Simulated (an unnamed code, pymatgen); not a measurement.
**What does YAlBMo look like in a diffractometer?**

Space group Amm2 (no. 38), a = 3.6312 Å, b = 3.4997 Å, c = 10.3585 Å.

| site | atom | x | y | z |
| --- | --- | --- | --- | --- |
| 2b | Mo | 1/2 | 0 | 0.1260 |
| 2a | Y | 0 | 1/2 | 0.3492 |
| 2a | Al | 0 | 1/2 | 0.0741 |
| 2b | B | 1/2 | 0 | 0.4608 |

The structure is made up (other elements in a known structure type) and was relaxed with DFT (PBE) in that symmetry; it need not be stable.

Predict the lines for neutrons of λ = 2.41 Å (absorption by B left out), 0° to 90° (lines of intensity 1 or more), with no thermal factor.

| 2θ (°) | d (Å) | I | hkl |
| --- | --- | --- | --- |
| 26.907 | 5.1792 | 8.9 | 002 |
| 42.622 | 3.3156 | 1.8 | 011 |
| 47.817 | 2.9733 | 36.4 | 102 |
| 55.462 | 2.5896 | 18.4 | 004 |
| 58.714 | 2.4579 | 73.4 | 013 |
| 58.963 | 2.4485 | 100.0 | 111 |
| 69.713 | 2.1084 | 33.8 | 104 |
| 72.598 | 2.0355 | 73.5 | 113 |
| 83.163 | 1.8156 | 43.8 | 200 |
| 85.051 | 1.7828 | 6.8 | 015 |
| 87.043 | 1.7499 | 41.9 | 020 |
| 88.530 | 1.7264 | 4.4 | 006 |
| 89.382 | 1.7134 | 2.7 | 202 |

The strongest lines are 111 at 58.96°, 113 at 72.60° and 013 at 58.71°. Calculated with pymatgen: kinematic powder neutron diffraction, constant wavelength, bound coherent scattering lengths of natural elements, Lorentz factor 1/(sin² θ cos θ), nuclear scattering alone.

Intensity goes as |F|² × multiplicity × Lorentz factor, with F = Σ b exp(−B s²) × Σ exp 2πi(hx + ky + lz) over the elements, s = sin θ/λ (b in fm):

| hkl | s (Å⁻¹) | Mo: b·T × phase sum | Y: b·T × phase sum | Al: b·T × phase sum | B: b·T × phase sum | abs F | m | L | I |
| --- | --- | --- | --- | --- | --- | --- | --- | --- | --- |
| 111 | 0.204 | 6.71 × (-1.41-1.42i) | 7.75 × (1.17-1.62i) | 3.45 × (-1.79-0.90i) | 5.30 × (1.94-0.49i) | 28.1 | 8 | 4.7 | 100.0 |
| 002 | 0.097 | 6.71 × (-0.03+2.00i) | 7.75 × (-0.64-1.90i) | 3.45 × (1.19+1.61i) | 5.30 × (1.76-0.95i) | 8.4 | 2 | 19.0 | 8.9 |
| 011 | 0.151 | 6.71 × (1.41+1.42i) | 7.75 × (1.17-1.62i) | 3.45 × (-1.79-0.90i) | 5.30 × (-1.94+0.49i) | 4.1 | 4 | 8.1 | 1.8 |

For 111, |F| is 60 % of what all atoms in phase would give; for 011 it is 9 %.

Wall times of the underlying runs (YAlBMo), all on 4 threads of Arm Neoverse V2, shared host:

| program | run | level | atoms | k-mesh | cutoff | wall time |
| --- | --- | --- | --- | --- | --- | --- |
| pymatgen | neutron powder pattern | – | – | – | – | 1.4 s |
| unnamed code | cell relaxation | PBE | 4 | 8×8×8 | 420 eV | 29 s |

[A formula made up here can match a known compound.]
